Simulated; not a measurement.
**A ladder of settings on the unslipped end of a generalised stacking fault on (111) (shuffle set) of a GaAs-GaSb solid solution (48 atoms)**

Aim: see how far forces, energy and pressure of the unslipped end of a generalised stacking fault on (111) (shuffle set) of a GaAs-GaSb solid solution (48 atoms) move when the settings change, and what each change costs. A setting counts as converged where the r.m.s. difference of forces stays under 1 % of the r.m.s. force.

Method: Kohn-Sham DFT, PBE, PAW (set soft_2), plane waves.

Most raw output is cut from this account.

## Step 1: The starting structure

The cell holds 48 atoms: 24 Ga, 10 Sb and 14 As. Its edges and angles: a = 8.267 Å, b = 7.159 Å, c = 20.249 Å, α = 90.0°, β = 90.0°, γ = 90.0°. It derives from GaAs and GaSb. Zinc-blende GaAs lattice (a = 5.8453 Å, the value set for the mixture), cell with z along [111], 2 x 1 x 2 periods; the third cell vector is tilted by 0.000 of 1/2[1-10] and lengthened by 0 Å, so the stacking has no slip (shuffle set); displaced by a Gaussian of 0.01 Å; 10 of 24 As sites given to Sb at random (lattice constant by Vegard's rule between GaAs and GaSb).

Limits known from the start: The host structure and its lattice constant were typed by rule, without a check against the phase diagram. Spin–orbit coupling is left out, which matters for the levels of the heavy elements.

## Step 2: Plane-wave single point

The first run fixes the reference, at a cutoff of 420 eV.

Input file input.yaml:

```yaml
crystal:
  lattice:
    - [8.2665, 0.0, 0.0]
    - [0.0, 7.159, 0.0]
    - [0.0, 0.0, 20.24871]
  atoms:
    - { symbol: Ga, position: [0.75173, 0.49949, 0.93768] }
    - { symbol: Sb, position: [0.74952, 0.4992, 0.06321] }
    - { symbol: Ga, position: [0.74992, 0.83, 0.10396] }
    - { symbol: As, position: [0.74874, 0.83388, 0.2295] }
    - { symbol: Ga, position: [0.25095, 0.49954, 0.93758] }
    - { symbol: As, position: [0.25074, 0.4992, 0.06177] }
    - { symbol: Ga, position: [0.2503, 0.82928, 0.10454] }
    - { symbol: As, position: [0.24997, 0.834, 0.22878] }
[... 36 atom lines left out ...]
    - { symbol: Ga, position: [0.0023, 0.66722, 0.77169] }
    - { symbol: As, position: [0.99766, 0.66543, 0.89609] }
    - { symbol: Ga, position: [0.24964, 0.16662, 0.77061] }
    - { symbol: Sb, position: [0.25174, 0.16416, 0.8957] }
kpoints:
  mp_grid: { grid: [2, 2, 1] }
hamiltonian:
  xc: pbe
scf:
  occupations: { method: fermi_dirac, width: 0.05 }
output:
  forces: true
  stress: true
  populations: true
  dos:
    method: { smearing: { sigma: 0.1 } }
    de: 0.1
    projected: { site_lists: { As: [As], Ga: [Ga], Sb: [Sb] } }
  eigenvalues: true
  bader: true
  write_density: true
  write_potential: true
  volumetric_format: npy
  elf: true
```

The run is started by

```console
> dft run input.yaml --threads 4 --pin off --max-ram 8192MiB --backend cpu --events-out ev --progress --plain --runs-dir out
```

Wall time 3.2 min (4 threads of Intel Xeon Platinum 8488C (Sapphire Rapids), shared host); peak memory 5.3 GiB.

The program notes that it cut back its work space to fit the memory limit.

The run gave:

```
free energy                             : -223631.6073 eV
free energy per atom                    : -4658.9918 eV/atom
SCF cycles                              : 8
pressure                                : 3.615 GPa
r.m.s. force component                  : 0.5006 eV/Å
longest force                           : 1.558 eV/Å
Fermi energy                            : 8.172 eV
levels partly filled by over 2 per cent : 4
spilling of the projection              : 0.001506
```

The r.m.s. force component of 0.50 eV/Å and the pressure of 3.6 GPa set the scale for the differences below.

## Step 3: Support functions low

With localised support functions most steps grow linearly with size, though the diagonalisation grows faster unless the density matrix is cut; this run measures error and cost at this size. The level low gives here a grid of 48×36×90 points and a radius of 4.37 Å.

This step: Kohn-Sham DFT, PBE, PAW (set soft_2), localised support functions (low).

input.yaml, the sections that differ from step 2:

```yaml
scf:
  occupations: { method: fermi_dirac, width: 0.05 }
  eigensolver: { kind: { support_functions: { accuracy: low } } }
  mixing: { beta: 0.4 }
  max_iter: 150
output:
  forces: true
  stress: true
# crystal, kpoints, hamiltonian: as in step 2
```

Wall time 89 s (4 threads); peak memory 2.6 GiB; 5.6 min of CPU time.

The program notes that the band table was not solved further than the SCF left it and it switched symmetry off.

Keys that differ from the reference: support_functions.accuracy = "low", scf.max_iter = 150 and scf.mixing.beta = 0.4.

Forces differ from the reference by 0.58 meV/Å r.m.s., 0.12 % of their size, well within a tolerance of 1 %; the energy by -1.5 meV/atom.

## Step 4: Dispersion D3(BJ)

Semilocal functionals miss long-range dispersion, so a term for it is added. Such a term doesn't depend on the density, so the levels stay.

This step: Kohn-Sham DFT, PBE+D3(BJ), PAW (set soft_2), plane waves.

input.yaml, the sections that differ from step 3:

```yaml
hamiltonian:
  xc: pbe
  dispersion: d3bj
scf:
  occupations: { method: fermi_dirac, width: 0.05 }
output:
  forces: true
  stress: true
  populations: intrinsic
  dos:
    method: { smearing: { sigma: 0.1 } }
    de: 0.1
    projected: { site_lists: { As: [As], Ga: [Ga], Sb: [Sb] } }
  eigenvalues: true
# crystal, kpoints: as in step 3
```

It took 46 s on 4 threads; peak memory 5.3 GiB.

Forces differ from the reference by 1.5 meV/Å r.m.s., 0.31 % of their size; the pressure by -2.3 GPa.

## Step 5: Γ point alone

Γ alone is the cheapest sampling; it is sound only if the cell is large enough.

This step: Kohn-Sham DFT, PBE, PAW (set soft_2), plane waves.

input.yaml, the sections that differ from step 4:

```yaml
kpoints:
  mp_grid: { grid: [1, 1, 1] }
hamiltonian:
  xc: pbe
output:
  forces: true
  stress: true
  populations: true
  dos:
    method: { smearing: { sigma: 0.15 } }
    de: 0.1
    projected: { site_lists: { As: [As], Ga: [Ga], Sb: [Sb] } }
  eigenvalues: true
# crystal, scf: as in step 4
```

The job ended after 11 s (4 threads; peak memory 1.8 GiB; 41 s of CPU time).

Forces differ from the reference by 197 meV/Å r.m.s., 39 % of their size, far over a tolerance of 1 %; the energy by +234 meV/atom and the pressure by +0.95 GPa. The setting is coarser than the default on purpose.

## Step 6: Support functions medium

The level medium is asked for. Here it resolves to the same grid and radius as in the run with support functions low, so the basis is not new.

This step: Kohn-Sham DFT, PBE, PAW (set soft_2), localised support functions (medium).

input.yaml, the sections that differ from step 5:

```yaml
kpoints:
  mp_grid: { grid: [2, 2, 1] }
scf:
  occupations: { method: fermi_dirac, width: 0.05 }
  eigensolver: { kind: { support_functions: { accuracy: medium } } }
  mixing: { beta: 0.4 }
  max_iter: 150
output:
  forces: true
  stress: true
# crystal, hamiltonian: as in step 5
```

It took 1.7 min on 4 threads; peak memory 2.6 GiB; 6.4 min of CPU time.

Keys that differ from the reference: support_functions.accuracy = "medium", scf.max_iter = 150 and scf.mixing.beta = 0.4.

Forces differ from the reference by 0.55 meV/Å r.m.s., 0.11 % of their size, well within a tolerance of 1 %; the energy by -1.5 meV/atom.

## Step 7: Functional PBEsol

PBEsol restores the gradient expansion of exchange for slowly varying densities and usually gives shorter bonds in solids than PBE.

This step: Kohn-Sham DFT, PBEsol, PAW (set soft_2), plane waves.

input.yaml, the sections that differ from step 6:

```yaml
hamiltonian:
  xc: pbesol
scf:
  occupations: { method: fermi_dirac, width: 0.05 }
output:
  forces: true
  stress: true
  populations: true
  dos:
    method: { smearing: { sigma: 0.1 } }
    de: 0.1
    projected: { site_lists: { As: [As], Ga: [Ga], Sb: [Sb] } }
  eigenvalues: true
# crystal, kpoints: as in step 6
```

It took 46 s on 4 threads; peak memory 5.3 GiB; 3 min of CPU time.

Forces differ from the reference by 17 meV/Å r.m.s., 3.3 % of their size; the pressure by -2.8 GPa.

## Step 8: Cutoff 200 eV

The basis is cut, and this run measures the price in accuracy. It goes from 420 to 200 eV.

This step: Kohn-Sham DFT, PBE, PAW (set soft_2), plane waves.

input.yaml, the sections that differ from step 7:

```yaml
hamiltonian:
  xc: pbe
output:
  forces: true
  stress: true
  populations: true
  dos:
    method: { smearing: { sigma: 0.08 } }
    de: 0.1
    projected: { site_lists: { As: [As], Ga: [Ga], Sb: [Sb] } }
  eigenvalues: true
basis:
  ecutwfc: "200 eV"
# crystal, kpoints, scf: as in step 7
```

The job ended after 19 s (4 threads; peak memory 3.1 GiB; 74 s of CPU time).

The program notes that the cutoff lies under the one recommended for these potentials.

Forces differ from the reference by 60 meV/Å r.m.s., 12 % of their size, far over a tolerance of 1 %; the energy by +7633 meV/atom and the pressure by -0.50 GPa. The setting is coarser than the default on purpose.

## Step 9: Functional RPBE

This functional strengthens the gradient correction of exchange, which tends to weaken binding against PBE.

This step: Kohn-Sham DFT, RPBE, PAW (set soft_2), plane waves.

input.yaml, the sections that differ from step 8:

```yaml
hamiltonian:
  xc: rpbe
output:
  forces: true
  stress: true
  populations: true
  dos:
    method: { smearing: { sigma: 0.1 } }
    de: 0.1
    projected: { site_lists: { As: [As], Ga: [Ga], Sb: [Sb] } }
  eigenvalues: true
# crystal, kpoints, scf: as in step 8
# basis: removed
```

The job ended after 47 s (4 threads; peak memory 5.3 GiB).

Forces differ from the reference by 9.7 meV/Å r.m.s., 1.9 % of their size; the pressure by +1.8 GPa.

## Step 10: Cutoff 250 eV

The basis is cut, and this run measures the price in accuracy. It goes from 420 to 250 eV.

This step: Kohn-Sham DFT, PBE, PAW (set soft_2), plane waves.

Changes to input.yaml since step 9:

```diff
@@ -10,3 +10,3 @@
 hamiltonian:
-  xc: rpbe
+  xc: pbe
 scf:
@@ -16,3 +16,3 @@
   stress: true
-  populations: true
+  populations: intrinsic
   dos:
@@ -22 +22,3 @@
   eigenvalues: true
+basis:
+  ecutwfc: "250 eV"
```

Run time: 24 s. Hardware: 4 threads; peak memory 4.2 GiB; 94 s of CPU time.

Forces differ from the reference by 17 meV/Å r.m.s., 3.4 % of their size, over a tolerance of 1 %; the energy by +1048 meV/atom and the pressure by -0.87 GPa. The setting is coarser than the default on purpose.

## Step 11: A changed input

The input is spoilt on purpose; the run shows how that looks.

Input file input.yaml:

```yaml
crystal:
  lattice:
    - [8.2665, 0.0, 0.0]
    - [0.0, 7.159, 0.0]
    - [0.0, 0.0, 20.24871]
  atoms:
    - { symbol: Ga, position: [0.75173, 0.49949, 0.93768], spin: 2.0 }
    - { symbol: Sb, position: [0.74952, 0.4992, 0.06321] }
    - { symbol: Ga, position: [0.74992, 0.83, 0.10396] }
    - { symbol: As, position: [0.74874, 0.83388, 0.2295] }
    [... 38 atom lines left out ...]
    - { symbol: Ga, position: [0.00202, 0.33333, 0.60397] }
    - { symbol: As, position: [0.99901, 0.33141, 0.72925] }
    - { symbol: Ga, position: [0.0023, 0.66722, 0.77169] }
    - { symbol: As, position: [0.99766, 0.66543, 0.89609] }
    - { symbol: Ga, position: [0.24964, 0.16662, 0.77061] }
    - { symbol: Sb, position: [0.25174, 0.16416, 0.8957] }
kpoints:
  mp_grid: { grid: [2, 2, 1] }
hamiltonian:
  xc: pbe
scf:
  occupations: { method: fermi_dirac, width: 0.05 }
  max_iter: 100
output:
  forces: true
```

It took 0.02 s on 4 threads; peak memory 0.04 GiB.

The run ended with an error.

The program's message: “Error: inconsistent input (magnetization.spin_polarized): false but per-atom `spin:`, `per_species`, `initial_magnetization`, `magnetic_field`, or `spin_locking` is set”

The fault in the input: a moment without spin polarisation (crystal.atoms[0].spin = 2.0 and starting moments = "other"). The fix is to switch spin polarisation on, or take the moment out.

## Step 12: The ladder side by side

Differences are against the plane-wave reference (Kohn-Sham DFT, PBE, PAW (set soft_2), plane waves), whose r.m.s. force component is 0.501 eV/Å. Energies are set beside the reference only for runs with its functional, potentials and electron count. The program adds a Pulay correction for the finite basis to its stress, so pressure follows the cutoff otherwise than in a code without one. Times are for 4 threads of Intel Xeon Platinum 8488C (Sapphire Rapids), shared host. The reference's time includes Bader charges, the DOS, ELF and grids, which some other runs skip.

```tsv
run	Δ force, r.m.s. (meV/Å)	share of r.m.s. force (%)	Δ energy (meV/atom)	Δ pressure (GPa)	cycles	time	host memory (GiB)
reference	-	-	-	-	8	3.2 min	5.3
support functions low	0.583	0.117	-1.50	0.0037	11	89 s	2.6
dispersion D3(BJ)	1.53	0.306	-	-2.29	8	46 s	5.3
Γ point alone	197	39.3	234	0.948	10	11 s	1.8
support functions medium	0.547	0.109	-1.50	0.0047	13	1.7 min	2.6
functional PBEsol	16.6	3.32	-	-2.80	8	46 s	5.3
cutoff 200 eV	60.5	12.1	7633	-0.496	10	19 s	3.1
functional RPBE	9.68	1.93	-	1.76	8	47 s	5.3
cutoff 250 eV	17.1	3.41	1048	-0.874	9	24 s	4.2
```

## Step 13: What the reference run shows

The comparisons rest on this run, so its electronic structure is set out here.

Length of the force by element:

```tsv
element	coordination	atoms	mean length of the force (eV/Å)	spread	least	most
As	all	14	0.199	0.0743	0.0666	0.343
Ga	all	24	1.15	0.345	0.0713	1.56
Sb	all	10	0.272	0.0785	0.134	0.406
```

Löwdin charges by element (they lack the spilled electrons, 0.021 e an atom on average):

```tsv
element	coordination	atoms	mean charge (e)	spread	least	most
As	all	14	-0.0284	0.0028	-0.0332	-0.024
Ga	all	24	-0.103	0.0937	-0.242	0.0591
Sb	all	10	0.387	0.0052	0.379	0.396
```

Charge against the make-up of the first shell:

```tsv
As neighbours of Ga	atoms	mean charge (e)
1	6	-0.236
2	6	-0.135
3	10	-0.035
4	2	0.058
```

Bader charges by element:

```tsv
element	coordination	atoms	mean Bader charge (e)	spread	least	most
As	all	14	-0.682	0.0033	-0.686	-0.674
Ga	all	24	0.526	0.0829	0.403	0.670
Sb	all	10	-0.307	0.0055	-0.318	-0.297
```

Density of states as counts of states in windows of 1 eV (from the Fermi level), total and the larger projections:

```tsv
from (eV)	to (eV)	total	Ga p	As p	Sb p	Ga s	Sb s	As s
-14	-13	0.0	0.0	0.0	0.0	0.0	0.0	0.0
-13	-12	1.5	0.1	0.0	0.0	0.5	0.2	0.6
-12	-11	13.3	2.4	0.2	0.3	2.8	1.4	6.0
-11	-10	23.9	5.2	0.3	0.3	2.8	4.3	10.3
-10	-9	9.3	2.5	0.1	0.1	0.8	4.7	1.0
-9	-8	0.0	0.0	0.0	0.0	0.0	0.0	0.0
-8	-7	0.7	0.0	0.1	0.2	0.4	0.0	0.0
-7	-6	26.7	2.0	5.6	5.2	12.2	0.6	0.8
-6	-5	10.7	1.1	2.6	1.7	3.8	0.7	0.7
-5	-4	5.8	0.7	1.4	1.1	1.7	0.5	0.5
-4	-3	27.6	9.8	8.9	6.4	1.5	0.4	0.4
-3	-2	32.7	11.2	12.8	7.1	0.8	0.2	0.2
-2	-1	31.7	9.6	13.3	7.8	0.4	0.1	0.1
-1	0	8.1	1.8	3.6	2.4	0.1	0.0	0.0
0	1	3.6	0.8	0.3	0.2	1.3	0.3	0.6
1	2	20.8	6.6	3.3	2.4	4.6	0.7	1.6
2	3	28.5	8.2	5.5	3.5	5.7	1.3	1.4
3	4	27.6	14.9	3.8	2.3	1.7	1.0	0.7
4	5	34.0	15.5	5.4	3.6	2.0	0.7	0.5
```

Between -26 and -14 eV lie 240 more states.

The stored curve holds about 432 of the 672 electrons; the rest, give or take the few that broadening carries across the Fermi level, lie in deeper levels below its range.

The levels nearest the highest filled one (over half full), pooled over k-points and spins:

```tsv
level less the highest filled one (eV)	occupation
-0.365	2
-0.350	2
-0.215	2.00
-0.0224	1.89
-0.0091	1.86
0	1.83
0.187	0.416
0.578	0
0.587	0
0.703	0
0.732	0
0.865	0
```

Valence density in the cb plane at fractional x = 0.000, with atoms of Ga and Sb and As within 0.2 Å of it. It is the smooth field of the valence electrons, not physical close to the nuclei.

Ten steps, logarithmic in the rise over the least value, from '0' (0 e/Å³) to '9' (33 e/Å³), each cell a mean:
```
13577410000000000000002588311257742000000000
11344210000000000000001243211134421000000000
01111100000000000000011111100111110000000000
00000000000000111000122211000000000000000011
00000000000001453111245421000000000000000135
00000000000013797212368731000000000000001279
00000000000013897212378741000000000000001279
00000000000012453111246421000000000000000145
00000000000011111101122210000000000000001112
00000110000111110000001100000000011000011111
00001332111234210000000000000000123211123321
00013785212478521000000000000001378521247752
00014996212589621000000000000001499621258962
00013674111467520000000000000001367411147752
00011221101133210000000000000001122110123321
00111111000011100000000000000011211100001110
11233210000000000000000121101123321000000000
12466310000000000000001365211246631000000000
23688520000000000000002699422368852000000000
```
Columns run along c (16.0 Å, from fractional 0.00 to 0.79 of the cell), rows up along b (7.2 Å). Atoms in or near the plane, at fractional coordinates: Sb at (0.06, 0.00), Ga at (0.10, 0.33), As at (0.23, 0.33), Ga at (0.27, 0.67), Sb at (0.40, 0.67), Ga at (0.44, 0.00), Sb at (0.56, 0.00), Ga at (0.60, 0.33), As at (0.73, 0.33), Ga at (0.77, 0.67).

[end of part 1 of 2]

[Logs are printed without paths, hosts, clocks, repeated set-up lines and the standing remarks that a program may print on its own settings, such as how far it seeks lower states.]

[Hosts, paths, dates, database ids (printed as entryN), source tags and the programs' standing remarks are cut or masked in the printed files.]
